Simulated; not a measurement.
The electronic bands computed for armchair graphene nanoribbon (N = 15, H edges).

Method: DFT PBE, plane waves, PAW; bands of a perfect wire. Run with cutoff 420 eV, 1×1×19 k-mesh, Fermi-Dirac occupations, smearing width 0.05 eV, PAW set soft 2. The program's warnings: xc potential rough in thin density.

Electronic bands along the path, in eV, zero at the Fermi level:

```csv
point,band 59,band 60,band 61,band 62,band 63,band 64,band 65,band 66
Γ,-1.58,-1.00,-0.69,-0.25,0.25,0.70,0.93,1.36
halfway,-2.57,-2.17,-1.90,-1.77,1.56,1.61,2.11,2.32
Z,-3.21,-2.72,-2.59,-2.38,1.76,2.06,2.18,2.93
```

Question: Describe the result.

On this path the gap is direct, 0.49 eV, with the valence top at Γ and the conduction bottom at Γ. The 124 valence electrons fill 62 bands exactly, which allows a gap.

Measured cost: 77 s on 4 threads of Arm Neoverse V1, shared host (SCF, bands and DOS, PBE, H2C15, 34 atoms, k-mesh 1×1×19, cutoff 420 eV).

[Logs are printed without paths, hosts, clocks, repeated set-up lines and the standing remarks that a program may print on its own settings, such as how far it seeks lower states.]

[Hosts, paths, dates, database ids (printed as entryN), source tags and the programs' standing remarks are cut or masked in the printed files.]
